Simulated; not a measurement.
# CsKF2 (invented, CuAu-ordered zincblende type): band edges against volume, part 2 of 4

How does the volume move the gap of CsKF2 (invented, CuAu-ordered zincblende type)? The cell was relaxed beforehand at this level; its volume lies 3.3 % under that of the starting entry.

DFT PBE, scalar-relativistic, plane waves, PAW.

So far, gap on the ground-state mesh (eV): step 2 (tighter thresholds) 4.55; step 3 (effective masses) 4.54.

**5. Band mesh and path, band mesh 10×10×8, V/V0 1.06**

Transport needs the bands over the whole zone. They are solved at fixed density on 10×10×8 points, with empty bands.

Input file input.yaml:

```yaml
crystal:
  lattice:
    - [4.533337712, 0.0, 0.0]
    - [0.0, 4.533337712, 0.0]
    - [0.0, 0.0, 6.4212708214]
  atoms:
    - { symbol: K, position: [0.0, 0.0, 0.0] }
    - { symbol: Cs, position: [0.5, 0.5, 0.5] }
    - { symbol: F, position: [0.0, 0.5, 0.2196610006] }
    - { symbol: F, position: [0.5, 0.0, 0.7803389994] }
kpoints:
  mp_grid: { grid: [6, 6, 4] }
  band_path:
    path:
      - [[0.0, 0.0, 0.0], [0.0, 0.5, 0.0], [0.5, 0.5, 0.0], [0.0, 0.0, 0.0], [0.0, 0.0, 0.5], [0.0, 0.5, 0.5], [0.5, 0.5, 0.5], [0.0, 0.0, 0.5]]
      - [[0.0, 0.5, 0.0], [0.0, 0.5, 0.5]]
      - [[0.5, 0.5, 0.0], [0.5, 0.5, 0.5]]
    npoints: 8
hamiltonian:
  xc: pbe
scf:
  occupations: { method: gaussian, width: 0.01 }
  n_extra_bands: 10
output:
  eigenvalues: true
  boltztrap: { nscf_kmesh: [10, 10, 8] }
checkpoint:
  read: start.run
  write: ck
  compress: false
  write_wavefunctions: false
  write_every: 100000
```

Run with:

```
dft run input.yaml --threads 4 --pin off --max-ram 8192MiB --backend cpu --events-out ev --progress --plain --runs-dir out
```

Numbers of over 12 decimals in the logs are rounded to 6 here.

The program printed:

```text
[...]
Crystal: 4 atoms, lattice volume = 131.965 Å³
Basis set: ecut = 420 eV, 2557 PW (Γ)
Bands: 26, of which v1, the nominal top of the filled ones, is band 16 counted from 1 (15 counted from 0)
Symmetry: 8 space group operations
[...]
k-points: 30 of 144 (time reversal used)
[...]
SCF iter   3: F=-8830.107198 eV  HF=-8830.107198 eV  |F-HF|=1.76e-9  |Δ(HF+E_count)|=   1.42e-8  Δρ=8.62e-7  dr2=8.31e-10  ethr=8.81e-12  ⟨swp⟩=1.0  Hψ=2038  notcnv=0
SCF 1 converged in 3 iterations: F = -8830.107198 eV  dr2 = 8.31e-10
[...]
SCF converged after 3 iterations
Free energy (F): -8830.107198 eV
[...]
Internal energy: -8830.107198 eV  (E = F + TS)
E sigma→0 (E₀):  -8830.107198 eV
Fermi energy:    2.269794 eV
[...]
--- Band table (eV; the first three rows and the last of 30) ---
  k-point 0: bands = [... 12 lower, -0.4087, -0.3717, -0.1569, -0.1569, 4.4874, 6.7866, 6.9209, 9.7440, ... 6 higher]
  k-point 1: bands = [... 12 lower, -0.3912, -0.3912, -0.1769, -0.1769, 4.8344, 6.5957, 7.1603, 8.9427, ... 6 higher]
  k-point 2: bands = [... 12 lower, -0.3694, -0.3694, -0.2009, -0.2009, 5.4416, 6.1049, 7.7192, 8.0074, ... 6 higher]
  k-point 29: bands = [... 12 lower, -0.3420, -0.1471, -0.1471, -0.0738, 6.3509, 7.1137, 7.1137, 8.2763, ... 6 higher]
```

Run time: 8.9 s. Hardware: 4 threads of Arm Neoverse V2, shared host; peak memory 0.51 GiB; 35 s of CPU time.

This step gave:

| Item | Value |
| --- | --- |
| free energy | -8830.1072 eV |
| energy per atom | -2207.5268 eV |
| gap on the ground-state mesh | 4.435 eV |
| direct gap on the ground-state mesh | 4.644 eV |

Electronic bands along the path, in eV, zero at the Fermi level of the run; v1 is the highest filled band, c1 the lowest empty one:

| point | v4 | v3 | v2 | v1 | c1 | c2 | c3 | c4 |
| --- | --- | --- | --- | --- | --- | --- | --- | --- |
| Γ | -2.68 | -2.64 | -2.43 | -2.43 | 2.22 | 4.52 | 4.65 | 7.47 |
| halfway | -2.66 | -2.57 | -2.46 | -2.45 | 2.94 | 4.74 | 4.90 | 6.64 |
| X | -2.62 | -2.51 | -2.49 | -2.47 | 4.13 | 4.46 | 5.58 | 5.77 |
| halfway | -2.61 | -2.51 | -2.46 | -2.30 | 4.28 | 4.65 | 5.01 | 5.48 |
| M | -2.59 | -2.43 | -2.43 | -2.22 | 3.93 | 4.94 | 4.94 | 5.35 |
| halfway | -2.62 | -2.53 | -2.52 | -2.35 | 3.56 | 4.88 | 4.95 | 5.69 |
| Γ | -2.68 | -2.64 | -2.43 | -2.43 | 2.22 | 4.52 | 4.65 | 7.47 |
| halfway | -2.66 | -2.66 | -2.45 | -2.45 | 2.56 | 4.33 | 4.89 | 6.67 |
| Z | -2.64 | -2.64 | -2.47 | -2.47 | 3.17 | 3.83 | 5.45 | 5.74 |
| halfway | -2.63 | -2.63 | -2.49 | -2.45 | 3.75 | 4.05 | 5.88 | 5.93 |
| R | -2.63 | -2.52 | -2.51 | -2.42 | 4.34 | 4.52 | 5.65 | 6.01 |
| halfway | -2.62 | -2.49 | -2.46 | -2.38 | 4.50 | 4.71 | 4.81 | 6.28 |
| A | -2.61 | -2.42 | -2.42 | -2.34 | 4.08 | 4.84 | 4.84 | 6.01 |
| halfway | -2.64 | -2.59 | -2.47 | -2.42 | 4.18 | 4.28 | 5.52 | 6.39 |
| Z | -2.64 | -2.64 | -2.47 | -2.47 | 3.17 | 3.83 | 5.45 | 5.74 |
| jump to X | -2.62 | -2.51 | -2.49 | -2.47 | 4.13 | 4.46 | 5.58 | 5.77 |
| halfway | -2.63 | -2.52 | -2.48 | -2.45 | 4.31 | 4.40 | 5.67 | 5.70 |
| R | -2.63 | -2.52 | -2.51 | -2.42 | 4.34 | 4.52 | 5.65 | 6.01 |
| jump to M | -2.59 | -2.43 | -2.43 | -2.22 | 3.93 | 4.94 | 4.94 | 5.35 |
| halfway | -2.62 | -2.43 | -2.43 | -2.27 | 4.00 | 4.89 | 4.89 | 5.60 |
| A | -2.61 | -2.42 | -2.42 | -2.34 | 4.08 | 4.84 | 4.84 | 6.01 |

The path shows an indirect gap of 4.44 eV (valence top at M, conduction bottom at Γ). The least direct gap is 4.64 eV.

**6. Curvature at the band edges, V/V0 1.06**

input.yaml, the sections that differ from step 5:

```yaml
kpoints:
  mp_grid: { grid: [6, 6, 4] }
output:
  eigenvalues: true
  eigenstates:
    kpoints:
      - [0.0, 0.0, 0.0]
      - [0.005772025, 0.0, 0.0]
      - [0.0, 0.005772025, 0.0]
      - [0.0, 0.0, 0.008175816]
      - [0.004081438, 0.004081438, 0.0]
      - [0.004081438, -0.004081438, 0.0]
      - [0.004081438, 0.0, 0.005781175]
      - [0.004081438, 0.0, -0.005781175]
      [... 98 more points cut here ...]
# crystal, hamiltonian, scf, checkpoint: as in step 5
```

The program printed:

```text
[...]
Crystal: 4 atoms, lattice volume = 131.965 Å³
Basis set: ecut = 420 eV, 2557 PW (Γ)
Bands: 26, of which v1, the nominal top of the filled ones, is band 16 counted from 1 (15 counted from 0)
Symmetry: 8 space group operations
[...]
k-points: 30 of 144 (time reversal used)
[...]
--- Band table (eV; the first three rows and the last of 30) ---
  k-point 0: bands = [... 12 lower, -0.4087, -0.3717, -0.1569, -0.1569, 4.4874, 6.7866, 6.9209, 9.7440, ... 6 higher]
  k-point 1: bands = [... 12 lower, -0.3912, -0.3912, -0.1769, -0.1769, 4.8344, 6.5957, 7.1603, 8.9427, ... 6 higher]
  k-point 2: bands = [... 12 lower, -0.3694, -0.3694, -0.2009, -0.2009, 5.4416, 6.1049, 7.7192, 8.0074, ... 6 higher]
  k-point 29: bands = [... 12 lower, -0.3420, -0.1471, -0.1471, -0.0738, 6.3509, 7.1137, 7.1137, 8.2763, ... 6 higher]
[key lines of the parts left out:]
SCF converged after 3 iterations
Free energy (F): -8830.107198 eV
Fermi energy:    2.269794 eV
```

It took 7.2 s on 4 threads; peak memory 0.5 GiB; 28 s of CPU time.

At V/V0 = 1.06 the gap is 4.44 eV, from M to Γ, against 4.54 eV (M to Γ) at 1.

**7. Another volume, V/V0 1.03**

The next volume of the series.

The cell differs from the one that the last finished run ended in (a 4.533 → 4.491 Å, b 4.533 → 4.491 Å, c 6.421 → 6.359 Å).

Input file input.yaml:

```yaml
crystal:
  lattice:
    - [4.4907156993, 0.0, 0.0]
    - [0.0, 4.4907156993, 0.0]
    - [0.0, 0.0, 6.3585394471]
  atoms:
    - { symbol: K, position: [0.0, 0.0, 0.0] }
    - { symbol: Cs, position: [0.5, 0.5, 0.5] }
    - { symbol: F, position: [0.0, 0.5, 0.2180786496] }
    - { symbol: F, position: [0.5, 0.0, 0.7819213504] }
kpoints:
  mp_grid: { grid: [6, 6, 4] }
hamiltonian:
  xc: pbe
scf:
  occupations: { method: gaussian, width: 0.02 }
output:
  forces: true
  stress: true
  eigenvalues: true
relax:
  adjacent_minimum: "off"
  f_tol: 0.001
  max_steps: 60
  cell: { stress_tol: 0.02, fix: [volume] }
```

The program printed:

```text
[...]
Crystal: 4 atoms, lattice volume = 128.230 Å³
Basis set: ecut = 420 eV, 2477 PW (Γ), exchange–correlation on 64×64×90 points (8 copies of the dense FFT grid, shifted against one another)
Bands: 20, of which v1, the nominal top of the filled ones, is band 16 counted from 1 (15 counted from 0)
Symmetry: 8 space group operations
[...]
k-points: 30 of 144 (time reversal used)
[...]
--- Relaxed structure (3 steps of the walk, 2 accepted, 1 SCFs on fresh bases) ---
[...]
cell:  # Å, volume = 128.2297 Å³
    - [4.490239, 0, 0]
    - [0, 4.490239, 0.0]
    - [0, 0.0, 6.359888]
  atoms:
    - { symbol: K, position: [0, 0, 0] }
    - { symbol: Cs, position: [0.500000, 0.500000, 0.500000] }
    - { symbol: F, position: [0, 0.500000, 0.218868] }
    - { symbol: F, position: [0.500000, 0, 0.781132] }
[key lines of the parts left out:]
SCF converged after 5 iterations
Free energy (F): -8830.122644 eV
Fermi energy:    2.457269 eV
P = ⅓ Tr σ = -0.4718 GPa (-4.718 kbar)
```

It took 6.8 s on 4 threads; peak memory 0.47 GiB; 26 s of CPU time.

Step by step:

| step | energy less that of the first step (eV) | largest force component (eV/Å) | pressure (GPa) | volume (Å³) |
| --- | --- | --- | --- | --- |
| 1 | 0.0000 | 0.0145 | -0.48 | 128.23 |
| 2 | 0.0000 | 0.0162 | -0.46 | 128.23 |
| 3 | -0.0001 | 0.0000 | -0.47 | 128.23 |
| 4* | -0.0001 | 0.0000 | -0.47 | 128.23 |

Relaxation steps marked * repeat the geometry before them on a plane-wave basis chosen anew for their cell, so energy and pressure can jump there. Relaxation step 2 was tried and not accepted.

The run keeps the 8 symmetry operations that it works with, so distortions that break them were not tested.

| conventional cell, symmetrised | before | after | change |
| --- | --- | --- | --- |
| a (Å) | 4.491 | 4.490 | -0.0 % |
| b (Å) | 4.491 | 4.490 | -0.0 % |
| c (Å) | 6.359 | 6.360 | +0.0 % |
| volume (Å³/atom) | 32.06 | 32.06 | +0.0 % |

The cell grew by 0.0 % in volume. First to last step the energy falls by 0.000 eV, across changes of basis; the largest move, 0.005 Å, is that of F3 and 1 other atom alike.

**8. Band mesh and path, band mesh 10×10×8, V/V0 1.03**

Input file input.yaml:

```yaml
crystal:
  lattice:
    - [4.490239495, 0.0, 0.0]
    - [0.0, 4.490239495, 0.0]
    - [0.0, 0.0, 6.3598882057]
  atoms:
    - { symbol: K, position: [0.0, 0.0, 0.0] }
    - { symbol: Cs, position: [0.5, 0.5, 0.5] }
    - { symbol: F, position: [0.0, 0.5, 0.2188677512] }
    - { symbol: F, position: [0.5, 0.0, 0.7811322488] }
kpoints:
  mp_grid: { grid: [6, 6, 4] }
  band_path:
    path:
      - [[0.0, 0.0, 0.0], [0.0, 0.5, 0.0], [0.5, 0.5, 0.0], [0.0, 0.0, 0.0], [0.0, 0.0, 0.5], [0.0, 0.5, 0.5], [0.5, 0.5, 0.5], [0.0, 0.0, 0.5]]
      - [[0.0, 0.5, 0.0], [0.0, 0.5, 0.5]]
      - [[0.5, 0.5, 0.0], [0.5, 0.5, 0.5]]
    npoints: 8
hamiltonian:
  xc: pbe
scf:
  occupations: { method: gaussian, width: 0.01 }
  n_extra_bands: 10
output:
  eigenvalues: true
  boltztrap: { nscf_kmesh: [10, 10, 8] }
checkpoint:
  read: start.run
  write: ck
  compress: false
  write_wavefunctions: false
  write_every: 100000
```

The program printed:

```text
[...]
Crystal: 4 atoms, lattice volume = 128.230 Å³
Basis set: ecut = 420 eV, 2477 PW (Γ)
Bands: 26, of which v1, the nominal top of the filled ones, is band 16 counted from 1 (15 counted from 0)
Symmetry: 8 space group operations
[...]
k-points: 30 of 144 (time reversal used)
[...]
--- Band table (eV; the first three rows and the last of 30) ---
  k-point 0: bands = [... 12 lower, -0.2879, -0.2476, -0.0134, -0.0134, 4.7010, 6.9871, 7.1279, 10.0464, ... 6 higher]
  k-point 1: bands = [... 12 lower, -0.2672, -0.2672, -0.0365, -0.0365, 5.0552, 6.8268, 7.3573, 9.2107, ... 6 higher]
  k-point 2: bands = [... 12 lower, -0.2416, -0.2416, -0.0646, -0.0646, 5.6618, 6.3668, 7.9338, 8.2218, ... 6 higher]
  k-point 29: bands = [... 12 lower, -0.2159, -0.0033, -0.0033, 0.0792, 6.5282, 7.3358, 7.3358, 8.5122, ... 6 higher]
[key lines of the parts left out:]
SCF converged after 3 iterations
Free energy (F): -8830.122886 eV
Fermi energy:    2.456509 eV
```

Elapsed: 8.8 s, on 4 threads; peak memory 0.51 GiB; 34 s of CPU time.

**9. Effective masses, V/V0 1.03**

input.yaml, the sections that differ from step 8:

```yaml
kpoints:
  mp_grid: { grid: [6, 6, 4] }
output:
  eigenvalues: true
  eigenstates:
    kpoints:
      - [0.0, 0.0, 0.0]
      - [0.00571715, 0.0, 0.0]
      - [0.0, 0.00571715, 0.0]
      - [0.0, 0.0, 0.008097661]
      - [0.004042636, 0.004042636, 0.0]
      - [0.004042636, -0.004042636, 0.0]
      - [0.004042636, 0.0, 0.005725911]
      - [0.004042636, 0.0, -0.005725911]
      [... 98 more points cut here ...]
# crystal, hamiltonian, scf, checkpoint: as in step 8
```

The program printed:

```text
[...]
Crystal: 4 atoms, lattice volume = 128.230 Å³
Basis set: ecut = 420 eV, 2477 PW (Γ)
Bands: 26, of which v1, the nominal top of the filled ones, is band 16 counted from 1 (15 counted from 0)
Symmetry: 8 space group operations
[...]
k-points: 30 of 144 (time reversal used)
[...]
--- Band table (eV; the first three rows and the last of 30) ---
  k-point 0: bands = [... 12 lower, -0.2879, -0.2476, -0.0134, -0.0134, 4.7010, 6.9871, 7.1279, 10.0464, ... 6 higher]
  k-point 1: bands = [... 12 lower, -0.2672, -0.2672, -0.0365, -0.0365, 5.0552, 6.8268, 7.3573, 9.2107, ... 6 higher]
  k-point 2: bands = [... 12 lower, -0.2416, -0.2416, -0.0646, -0.0646, 5.6618, 6.3668, 7.9338, 8.2218, ... 6 higher]
  k-point 29: bands = [... 12 lower, -0.2159, -0.0033, -0.0033, 0.0792, 6.5282, 7.3358, 7.3358, 8.5122, ... 6 higher]
[key lines of the parts left out:]
SCF converged after 3 iterations
Free energy (F): -8830.122886 eV
Fermi energy:    2.456509 eV
```

Wall time 6.9 s (4 threads); peak memory 0.5 GiB.

At V/V0 = 1.03 the gap is 4.49 eV, from M to Γ, against 4.44 eV (M to Γ) at 1.06.

**10. Another volume, V/V0 0.97**

The next volume of the series.

The cell differs from the one that the last finished run ended in (a 4.490 → 4.402 Å, b 4.490 → 4.402 Å, c 6.360 → 6.233 Å).

Input file input.yaml:

```yaml
crystal:
  lattice:
    - [4.4017671457, 0.0, 0.0]
    - [0.0, 4.4017671457, 0.0]
    - [0.0, 0.0, 6.2325945144]
  atoms:
    - { symbol: K, position: [0.0, 0.0, 0.0] }
    - { symbol: Cs, position: [0.5, 0.5, 0.5] }
    - { symbol: F, position: [0.0, 0.5, 0.2180786496] }
    - { symbol: F, position: [0.5, 0.0, 0.7819213504] }
kpoints:
  mp_grid: { grid: [6, 6, 4] }
hamiltonian:
  xc: pbe
scf:
  occupations: { method: gaussian, width: 0.02 }
output:
  forces: true
  stress: true
  eigenvalues: true
relax:
  adjacent_minimum: "off"
  f_tol: 0.001
  max_steps: 60
  cell: { stress_tol: 0.02, fix: [volume] }
```

The program printed:

```text
[...]
Crystal: 4 atoms, lattice volume = 120.760 Å³
Basis set: ecut = 420 eV, 2405 PW (Γ), exchange–correlation on 60×60×90 points (8 copies of the dense FFT grid, shifted against one another)
Bands: 20, of which v1, the nominal top of the filled ones, is band 16 counted from 1 (15 counted from 0)
Symmetry: 8 space group operations
[...]
k-points: 30 of 144 (time reversal used)
[...]
--- Relaxed structure (3 steps of the walk, 2 accepted, 1 SCFs on fresh bases) ---
[...]
cell:  # Å, volume = 120.7600 Å³
    - [4.401759, 0.0, 0]
    - [0.0, 4.401759, 0.0]
    - [0, 0.0, 6.232618]
  atoms:
    - { symbol: K, position: [0, 0.0, 0] }
    - { symbol: Cs, position: [0.5, 0.5, 0.500000] }
    - { symbol: F, position: [0, 0.5, 0.217260] }
    - { symbol: F, position: [0.5, 0.0, 0.782740] }
[key lines of the parts left out:]
SCF converged after 6 iterations
Free energy (F): -8830.121991 eV
Fermi energy:    2.870790 eV
P = ⅓ Tr σ = 0.5589 GPa (5.589 kbar)
```

Wall time 6.5 s (4 threads); peak memory 0.45 GiB.

The steps of the relaxation:

| step | energy less that of the first step (eV) | largest force component (eV/Å) |
| --- | --- | --- |
| 1 | 0.0000 | 0.0174 |
| 2 | 0.0000 | 0.0193 |
| 3 | -0.0001 | 0.0000 |
| 4* | -0.0001 | 0.0000 |

Relaxation steps marked * repeat the geometry before them on a plane-wave basis chosen anew for their cell, so energy and pressure can jump there. Relaxation step 2 was tried and not accepted.

Forces are held to the 8 operations that the run works with; a distortion that breaks them can't arise in this run.

**11. Band mesh and path, band mesh 10×10×8, V/V0 0.97**

Input file input.yaml:

```yaml
crystal:
  lattice:
    - [4.4017586834, 0.0, 0.0]
    - [0.0, 4.4017586834, 0.0]
    - [0.0, 0.0, 6.2326184784]
  atoms:
    - { symbol: K, position: [0.0, 0.0, 0.0] }
    - { symbol: Cs, position: [0.5, 0.5, 0.5] }
    - { symbol: F, position: [0.0, 0.5, 0.2172602007] }
    - { symbol: F, position: [0.5, 0.0, 0.7827397993] }
kpoints:
  mp_grid: { grid: [6, 6, 4] }
  band_path:
    path:
      - [[0.0, 0.0, 0.0], [0.0, 0.5, 0.0], [0.5, 0.5, 0.0], [0.0, 0.0, 0.0], [0.0, 0.0, 0.5], [0.0, 0.5, 0.5], [0.5, 0.5, 0.5], [0.0, 0.0, 0.5]]
      - [[0.0, 0.5, 0.0], [0.0, 0.5, 0.5]]
      - [[0.5, 0.5, 0.0], [0.5, 0.5, 0.5]]
    npoints: 8
hamiltonian:
  xc: pbe
scf:
  occupations: { method: gaussian, width: 0.01 }
  n_extra_bands: 10
output:
  eigenvalues: true
  boltztrap: { nscf_kmesh: [10, 10, 8] }
checkpoint:
  read: start.run
  write: ck
  compress: false
  write_wavefunctions: false
  write_every: 100000
```

The program printed:

```text
[...]
Crystal: 4 atoms, lattice volume = 120.760 Å³
Basis set: ecut = 420 eV, 2405 PW (Γ)
Bands: 26, of which v1, the nominal top of the filled ones, is band 16 counted from 1 (15 counted from 0)
Symmetry: 8 space group operations
[...]
k-points: 30 of 144 (time reversal used)
[...]
--- Band table (eV; the first three rows and the last of 30) ---
  k-point 0: bands = [... 12 lower, -0.0201, 0.0276, 0.3094, 0.3094, 5.1703, 7.4233, 7.5787, 10.7046, ... 6 higher]
  k-point 1: bands = [... 12 lower, 0.0081, 0.0081, 0.2792, 0.2792, 5.5396, 7.3296, 7.7866, 9.7951, ... 6 higher]
  k-point 2: bands = [... 12 lower, 0.0447, 0.0447, 0.2408, 0.2408, 6.1439, 6.9391, 8.4040, 8.6883, ... 6 higher]
  k-point 29: bands = [... 12 lower, 0.0646, 0.3194, 0.3194, 0.4244, 6.9145, 7.8193, 7.8193, 9.0232, ... 6 higher]
[key lines of the parts left out:]
SCF converged after 3 iterations
Free energy (F): -8830.122203 eV
Fermi energy:    2.870463 eV
```

Elapsed: 8.1 s, on 4 threads; peak memory 0.49 GiB; 31 s of CPU time.

**12. Effective masses, V/V0 0.97**

input.yaml, the sections that differ from step 11:

```yaml
kpoints:
  mp_grid: { grid: [6, 6, 4] }
output:
  eigenvalues: true
  eigenstates:
    kpoints:
      - [0.0, 0.0, 0.0]
      - [0.005604493, 0.0, 0.0]
      - [0.0, 0.005604493, 0.0]
      - [0.0, 0.0, 0.007935616]
      - [0.003962975, 0.003962975, 0.0]
      - [0.003962975, -0.003962975, 0.0]
      - [0.003962975, 0.0, 0.005611328]
      - [0.003962975, 0.0, -0.005611328]
      [... 98 more points cut here ...]
# crystal, hamiltonian, scf, checkpoint: as in step 11
```

The program printed:

```text
[...]
Crystal: 4 atoms, lattice volume = 120.760 Å³
Basis set: ecut = 420 eV, 2405 PW (Γ)
Bands: 26, of which v1, the nominal top of the filled ones, is band 16 counted from 1 (15 counted from 0)
Symmetry: 8 space group operations
[...]
k-points: 30 of 144 (time reversal used)
[...]
--- Band table (eV; the first three rows and the last of 30) ---
  k-point 0: bands = [... 12 lower, -0.0201, 0.0276, 0.3094, 0.3094, 5.1703, 7.4233, 7.5787, 10.7046, ... 6 higher]
  k-point 1: bands = [... 12 lower, 0.0081, 0.0081, 0.2792, 0.2792, 5.5396, 7.3296, 7.7866, 9.7951, ... 6 higher]
  k-point 2: bands = [... 12 lower, 0.0447, 0.0447, 0.2408, 0.2408, 6.1439, 6.9391, 8.4040, 8.6883, ... 6 higher]
  k-point 29: bands = [... 12 lower, 0.0646, 0.3194, 0.3194, 0.4244, 6.9145, 7.8193, 7.8193, 9.0232, ... 6 higher]
[key lines of the parts left out:]
SCF converged after 3 iterations
Free energy (F): -8830.122203 eV
Fermi energy:    2.870463 eV
```

It took 6.6 s on 4 threads; peak memory 0.49 GiB; 26 s of CPU time.

Principal masses from central differences at 0.008 and 0.03 1/Å; none where several bands meet, where no mass tensor could be fitted or where the gap at the point is too small for a parabola. Band extrema:

| band | point | k1 | k2 | k3 | valleys in the zone | degeneracy | E - E_VBM (eV) | direct gap there (eV) | m1 (m_e) | m2 (m_e) | m3 (m_e) | DOS mass of one valley (m_e) | conductivity mass (m_e) | non-parabolicity (1/eV) |
| --- | --- | --- | --- | --- | --- | --- | --- | --- | --- | --- | --- | --- | --- | --- |
| conduction | Γ | 0 | 0 | 0 | 1 | 1 | 4.6 | 4.861 | 0.536 | 0.536 | 0.608 | 0.559 | 0.558 | - |
| valence | M | -0.5 | -0.5 | 0 | 1 | 1 | 0 | 6.192 | 3.78 | 3.78 | 3.78 | 3.78 | 3.78 | - |

At V/V0 = 0.97 the gap is 4.60 eV, from M to Γ, against 4.49 eV (M to Γ) at 1.03.

(Continued in part 3 of 4.)

[Launcher and loader lines and one remark on files are left out of these logs.]

[Logs are printed without paths, hosts, clocks, repeated set-up lines and the standing remarks that a program may print on its own settings, such as how far it seeks lower states.]

[Hosts, paths, dates, database ids (printed as entryN), source tags and the programs' standing remarks are cut or masked in the printed files.]
